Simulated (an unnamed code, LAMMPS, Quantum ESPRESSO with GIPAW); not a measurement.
# Melt-quench, DFT and GIPAW on a model phosphosilicate glass, part 2 of 3

LAMMPS, the unnamed code and Quantum ESPRESSO with GIPAW; PBE.

So far: Melt and quench; Relaxation by DFT.

### 3. Field gradients

Nuclei with spin above ½ feel the field gradient, which sets the width and offset of their lines. It is a ground-state property, so one SCF run gives it.

This step: DFT, PBE, plane waves, PAW, scalar-relativistic, field gradients; PAW set soft_1, on the relaxed atoms.

Input file input.yaml:

```yaml
crystal:
  lattice:
    - [7.04342652, 0.67816624, 0.06170462]
    - [0.67816624, 7.28980694, 0.59257991]
    - [0.06170462, 0.59257991, 6.90493143]
  atoms:
    - { symbol: P, position: [0.76357655, 0.76858032, 0.66796719] }
    - { symbol: P, position: [0.3576056, 0.22322295, 0.04324103] }
[... 17 atom lines left out ...]
    - { symbol: O, position: [0.15188928, 0.29141924, 0.55180019] }
    - { symbol: O, position: [0.53754096, 0.23937558, 0.16358768] }
    - { symbol: O, position: [0.85636029, 0.7924379, 0.44153875] }
    - { symbol: O, position: [0.84564492, 0.90463214, 0.77533031] }
    - { symbol: O, position: [0.14626138, 0.98527394, 0.40442961] }
    - { symbol: O, position: [0.54723409, 0.82179072, 0.63145783] }
  symmetry: { detect: false }
kpoints:
  mp_grid: { grid: [2, 2, 2] }
scf:
  occupations: { method: fixed }
hamiltonian:
  xc: pbe
  pseudopotentials: { kind: paw, frozen_core: stored, paw: { folder: soft_1 } }
output:
  forces: true
  stress: true
  efg: { quadrupole_moments_barn: { Na: 0.104, O: -0.02558 } }
  write_density: true
  write_potential: true
  elf: true
  volumetric_format: npy
```

Command:

```sh
$ dft run input.yaml --threads 4 --pin off --max-ram 16384MiB --backend cpu --events-out ev --progress --plain --runs-dir out
```

Log:

```text
[... set-up, SCF cycles and energies left out ...]
--- PAW observables at the nuclei: V_zz in 10²¹ V/m², potentials from the cell's mean, atoms counted from 1 ---
  atom   1  P  V_zz =    +6.733195   η = 0.1488   by run symmetry: not_imposed
            electrostatic potential = -1488.292214 V   contact ρ = none
  atom   2  P  V_zz =    -5.238083   η = 0.1170   by run symmetry: not_imposed
            electrostatic potential = -1485.416128 V   contact ρ = none
  atom   3  Si V_zz =    +1.976719   η = 0.9298   by run symmetry: not_imposed
            electrostatic potential = -1352.580432 V   contact ρ = none
  atom   4  Si V_zz =    +2.475500   η = 0.9992   by run symmetry: not_imposed
            electrostatic potential = -1352.563411 V   contact ρ = none
  atom   5  Si V_zz =    -5.192770   η = 0.2896   by run symmetry: not_imposed
            electrostatic potential = -1353.432921 V   contact ρ = none
  atom   6  Si V_zz =    -4.605185   η = 0.1695   by run symmetry: not_imposed
            electrostatic potential = -1354.497828 V   contact ρ = none
  atom   7  Na V_zz =    -2.239543   η = 0.1860   by run symmetry: not_imposed   C_q = -5.6318 MHz
            electrostatic potential = -975.981901 V   contact ρ = none
  atom   8  Na V_zz =    -1.538534   η = 0.3952   by run symmetry: not_imposed   C_q = -3.8690 MHz
            electrostatic potential = -977.217242 V   contact ρ = none
  atom   9  Na V_zz =    -2.130613   η = 0.8439   by run symmetry: not_imposed   C_q = -5.3579 MHz
            electrostatic potential = -977.748687 V   contact ρ = none
  atom  10  Na V_zz =    -1.943107   η = 0.9338   by run symmetry: not_imposed   C_q = -4.8863 MHz
            electrostatic potential = -977.172160 V   contact ρ = none
  atom  11  O  V_zz =    +9.599645   η = 0.1388   by run symmetry: not_imposed   C_q = -5.9376 MHz
            electrostatic potential = -620.106261 V   contact ρ = none
  atom  12  O  V_zz =    +4.724547   η = 0.1049   by run symmetry: not_imposed   C_q = -2.9222 MHz
            electrostatic potential = -620.267428 V   contact ρ = none
  atom  13  O  V_zz =   +12.288173   η = 0.3600   by run symmetry: not_imposed   C_q = -7.6005 MHz
            electrostatic potential = -616.668140 V   contact ρ = none
  atom  14  O  V_zz =    +8.127630   η = 0.1449   by run symmetry: not_imposed   C_q = -5.0271 MHz
            electrostatic potential = -618.592124 V   contact ρ = none
  atom  15  O  V_zz =    +9.855806   η = 0.3914   by run symmetry: not_imposed   C_q = -6.0960 MHz
            electrostatic potential = -617.414113 V   contact ρ = none
  atom  16  O  V_zz =   +10.884470   η = 0.1259   by run symmetry: not_imposed   C_q = -6.7323 MHz
            electrostatic potential = -617.298666 V   contact ρ = none
  atom  17  O  V_zz =   +12.958327   η = 0.2131   by run symmetry: not_imposed   C_q = -8.0150 MHz
            electrostatic potential = -616.519882 V   contact ρ = none
  atom  18  O  V_zz =    +5.091537   η = 0.0478   by run symmetry: not_imposed   C_q = -3.1492 MHz
            electrostatic potential = -619.740349 V   contact ρ = none
  atom  19  O  V_zz =    +8.851291   η = 0.4634   by run symmetry: not_imposed   C_q = -5.4747 MHz
            electrostatic potential = -618.033733 V   contact ρ = none
  atom  20  O  V_zz =   +10.235069   η = 0.3934   by run symmetry: not_imposed   C_q = -6.3306 MHz
            electrostatic potential = -617.207694 V   contact ρ = none
  atom  21  O  V_zz =   +12.488018   η = 0.1713   by run symmetry: not_imposed   C_q = -7.7241 MHz
            electrostatic potential = -616.821006 V   contact ρ = none
  atom  22  O  V_zz =   +10.471830   η = 0.5914   by run symmetry: not_imposed   C_q = -6.4771 MHz
            electrostatic potential = -618.430574 V   contact ρ = none
  atom  23  O  V_zz =    +9.132276   η = 0.1905   by run symmetry: not_imposed   C_q = -5.6485 MHz
            electrostatic potential = -620.069793 V   contact ρ = none
  atom  24  O  V_zz =    +9.608359   η = 0.2940   by run symmetry: not_imposed   C_q = -5.9430 MHz
            electrostatic potential = -617.875880 V   contact ρ = none
  atom  25  O  V_zz =    +8.387911   η = 0.3161   by run symmetry: not_imposed   C_q = -5.1881 MHz
            electrostatic potential = -620.282847 V   contact ρ = none
--- Band table (eV; the first three rows and the last of 8) ---
[...]
```

It took 6.9 s on 4 threads of Arm Neoverse V2, shared host; peak memory 1 GiB.

The largest coupling is 8.0 MHz, on O17 (bridging P-O-Si).

Valence density in the ac plane at fractional y = 0.223, with atoms of P and Si and Na and O within 0.2 Å of it. It is the smooth field of the valence electrons, not physical close to the nuclei.

Ten steps, logarithmic in the rise over the least value, from '_' (0 e/Å³) to '@' (17 e/Å³), each cell a mean:
```
________..::------::..__________________
__________..::::::..____________________
__________....::....________..----::____
____________......__________--##%%**::__
____________________________==@@@@%%--__
____........________________::##%%**::__
__..--==--::..________________::--::____
..--++++++--..____........______________
..--++**++--..____..::::..________..____
..::======::..____........____..::::::..
::::::--::..________......__..--==++==--
::....::..____________......::==****++==
::....::::..______..........::==****++==
::::------::..__..::------....::--==--::
..::==++==--::..::==****++::......::....
..::==++++==--::--++####**--..__________
__..--======--::==++**##++::____________
____..::----::..--======--..____________
______..::::::..::::::....______________
```
Columns run along a (7.1 Å), rows up along c (6.9 Å). Atoms in or near the plane, at fractional coordinates: P at (0.36, 0.04), Si at (0.08, 0.37), Na at (0.80, 0.75), O at (0.54, 0.16).

ELF in the ac plane at fractional y = 0.223, with atoms of P and Si and Na and O within 0.2 Å of it. It is the smooth field of the valence electrons, not physical close to the nuclei.

Values, 10 rows by 16 columns, each cell a mean:
```
0.01 0.02 0.04 0.13 0.28 0.32 0.35 0.30 0.13 0.07 0.05 0.01 0.03 0.04 0.01 0.00
0.00 0.01 0.01 0.03 0.11 0.23 0.29 0.23 0.09 0.02 0.01 0.25 0.49 0.49 0.31 0.04
0.07 0.30 0.34 0.22 0.10 0.09 0.11 0.07 0.04 0.02 0.03 0.43 0.50 0.47 0.51 0.08
0.35 0.73 0.81 0.78 0.57 0.19 0.08 0.21 0.39 0.37 0.11 0.08 0.28 0.30 0.14 0.02
0.32 0.73 0.80 0.81 0.67 0.22 0.11 0.45 0.68 0.63 0.27 0.04 0.16 0.31 0.28 0.14
0.21 0.37 0.57 0.56 0.32 0.07 0.04 0.20 0.34 0.30 0.12 0.23 0.69 0.81 0.78 0.62
0.29 0.25 0.32 0.35 0.18 0.04 0.05 0.19 0.30 0.28 0.15 0.35 0.77 0.77 0.78 0.77
0.21 0.57 0.79 0.75 0.56 0.21 0.29 0.70 0.75 0.76 0.55 0.15 0.36 0.63 0.63 0.40
0.22 0.64 0.77 0.75 0.73 0.36 0.46 0.79 0.61 0.73 0.79 0.34 0.04 0.09 0.10 0.04
0.12 0.32 0.39 0.44 0.36 0.04 0.07 0.46 0.57 0.62 0.57 0.26 0.02 0.00 0.00 0.01
```
Columns run along a (7.1 Å), rows up along c (6.9 Å). Atoms in or near the plane, at fractional coordinates: P at (0.36, 0.04), Si at (0.08, 0.37), Na at (0.80, 0.75), O at (0.54, 0.16).

### 4. The SCF step for GIPAW

The magnetic response is built on the occupied wave functions of its own program, converged tightly since errors pass straight into the currents.

A patched development version of Quantum ESPRESSO. The PAW files were made with ld1.x from the pslibrary 1.0.0 recipes, with GIPAW reconstruction switched on.

Input file scf.in:

```
&control
  calculation = 'scf'
  prefix = 'x'
  outdir = './tmp/'
  pseudo_dir = './'
/
&system
  ibrav = 0
  nat = 25
  ntyp = 4
  ecutwfc = 70
  ecutrho = 420
  nbnd = 76
  nosym = .true.
/
&electrons
  conv_thr = 1.0d-09
  mixing_beta = 0.7
  electron_maxstep = 100
/
ATOMIC_SPECIES
  P 30.974 P.pbe-n-kjpaw_psl.1.0.0-gipaw.UPF
  Si 28.085 Si.pbe-n-kjpaw_psl.1.0.0-gipaw.UPF
  Na 22.990 Na.pbe-spn-kjpaw_psl.1.0.0-gipaw.UPF
  O 15.999 O.pbe-n-kjpaw_psl.1.0.0-gipaw.UPF
CELL_PARAMETERS angstrom
  7.04342652 0.67816624 0.06170462
  0.67816624 7.28980694 0.59257991
  0.06170462 0.59257991 6.90493143
ATOMIC_POSITIONS crystal
  P 0.76357655 0.76858032 0.66796719
  P 0.35760560 0.22322295 0.04324103
  Si 0.07539971 0.20790357 0.36943220
  Si 0.30179805 0.41841267 0.61015061
  Si 0.62216618 0.38630742 0.29230897
  Si 0.08773578 0.77812152 0.38954227
  Na 0.80070046 0.24276649 0.74594143
  Na 0.35565163 0.75007578 0.90883834
  Na 0.89550371 0.65599178 0.04637930
  Na 0.50853145 0.84258919 0.31102367
  O 0.83075779 0.56043378 0.75844341
  O 0.14853439 0.71169567 0.18933241
  O 0.17077528 0.29950941 0.15957986
  O 0.37236671 1.02771479 1.00959283
  O 0.50940762 0.36161114 0.50611944
  O 0.84393422 0.27292205 0.35326581
  O 0.34882357 0.37315780 0.85124427
  O 0.60775221 0.58762450 0.17156436
  O 0.21510716 0.63973165 0.57696622
  O 0.15188928 0.29141924 0.55180019
  O 0.53754096 0.23937558 0.16358768
  O 0.85636029 0.79243790 0.44153875
  O 0.84564492 0.90463214 0.77533031
  O 0.14626138 0.98527394 0.40442961
  O 0.54723409 0.82179072 0.63145783
K_POINTS automatic
  2 2 2 1 1 1
```

Command:

```sh
$ mpirun -np 4 pw.x -nk 2 -in scf.in > scf.out
```

Log:

```text
bravais-lattice index     =            0
     lattice parameter (alat)  =      13.3722  a.u.
     unit-cell volume          =    2354.5486 (a.u.)^3
     number of atoms/cell      =           25
     number of atomic types    =            4
     number of electrons       =       152.00
     number of Kohn-Sham states=           76
     kinetic-energy cutoff     =      70.0000  Ry
     charge density cutoff     =     420.0000  Ry
     scf convergence threshold =      1.0E-09
     mixing beta               =       0.7000
     number of iterations used =            8  plain     mixing
     Exchange-correlation= SLA-PW-PBX-PBC
                           (   1   4   3   4   0   0   0)
[...]
P                 5.00    30.97400     P ( 1.00)
     Si                4.00    28.08500     Si( 1.00)
     Na                9.00    22.99000     Na( 1.00)
     O                 6.00    15.99900     O ( 1.00)

     No symmetry found
[...]
number of k points=     4
[...]
Dense  grid:   342303 G-vectors     FFT dimensions: (  90,  96,  90)

     Smooth grid:   186309 G-vectors     FFT dimensions: (  72,  75,  72)

     Check: negative core charge=   -0.000001

     Initial potential from superposition of free atoms

     starting charge     151.9723, renormalised to     152.0000
     Starting wfcs are  104 randomized atomic wfcs

     Self-consistent Calculation

     iteration #  1     ecut=    70.00 Ry     beta= 0.70
     Davidson diagonalization with overlap
     ethr =  1.00E-02,  avg # of iterations =  2.0

     total energy              =   -1357.13444751 Ry
     estimated scf accuracy    <       7.86265789 Ry

     iteration #  2     ecut=    70.00 Ry     beta= 0.70
     Davidson diagonalization with overlap
     ethr =  5.17E-03,  avg # of iterations =  7.2

     total energy              =   -1361.04412483 Ry
     estimated scf accuracy    <       4.66550481 Ry

     iteration #  3     ecut=    70.00 Ry     beta= 0.70
     Davidson diagonalization with overlap
     ethr =  3.07E-03,  avg # of iterations =  4.0

     total energy              =   -1361.21996865 Ry
     estimated scf accuracy    <       1.13941719 Ry

     iteration #  4     ecut=    70.00 Ry     beta= 0.70
     Davidson diagonalization with overlap
     ethr =  7.50E-04,  avg # of iterations =  6.0

     total energy              =   -1362.10449819 Ry
     estimated scf accuracy    <       0.30485300 Ry

     iteration #  5     ecut=    70.00 Ry     beta= 0.70
     Davidson diagonalization with overlap
     ethr =  2.01E-04,  avg # of iterations =  4.2

     total energy              =   -1362.15232584 Ry
     estimated scf accuracy    <       0.09456850 Ry

     iteration #  6     ecut=    70.00 Ry     beta= 0.70
     Davidson diagonalization with overlap
     ethr =  6.22E-05,  avg # of iterations = 12.5

     total energy              =   -1362.22973663 Ry
     estimated scf accuracy    <       1.30062097 Ry

[...]
total energy              =   -1362.16163236 Ry
[...]
iteration # 30     ecut=    70.00 Ry     beta= 0.70
     Davidson diagonalization with overlap
     ethr =  7.94E-13,  avg # of iterations = 17.2

     total energy              =   -1362.16163236 Ry
     estimated scf accuracy    <          7.8E-09 Ry

     iteration # 31     ecut=    70.00 Ry     beta= 0.70
     Davidson diagonalization with overlap
     ethr =  7.94E-13,  avg # of iterations =  2.0

     total energy              =   -1362.16163236 Ry
     estimated scf accuracy    <          4.6E-09 Ry

     iteration # 32     ecut=    70.00 Ry     beta= 0.70
     Davidson diagonalization with overlap
     ethr =  7.94E-13,  avg # of iterations =  9.5

     End of self-consistent calculation
     [one-electron energies left out]

!    total energy              =   -1362.16163236 Ry
     total all-electron energy =     -7248.049011 Ry
     estimated scf accuracy    <          3.6E-10 Ry

     The total energy is the sum of the following terms:
     one-electron contribution =    -589.43939625 Ry
     hartree contribution      =     373.77571503 Ry
     xc contribution           =    -206.96103199 Ry
     ewald contribution        =    -509.03222029 Ry
     one-center paw contrib.   =    -430.50469886 Ry

     convergence has been achieved in  32 iterations
[...]
JOB DONE.
```

(Part 2 of 3 ends here.)

[Banner, clock, file and message-heading lines were taken out of the pw.x and gipaw.x logs.]

[Logs are printed without paths, hosts, clocks, repeated set-up lines and the standing remarks that a program may print on its own settings, such as how far it seeks lower states.]

[Hosts, paths, dates, database ids (printed as entryN), source tags and the programs' standing remarks are cut or masked in the printed files.]

[Where a shifted k mesh is named, it is that of the shielding runs; field gradients and relaxations by the unnamed code can have run on the unshifted mesh.]

[This study's Quantum ESPRESSO runs used a patched development version (8.0dev).]
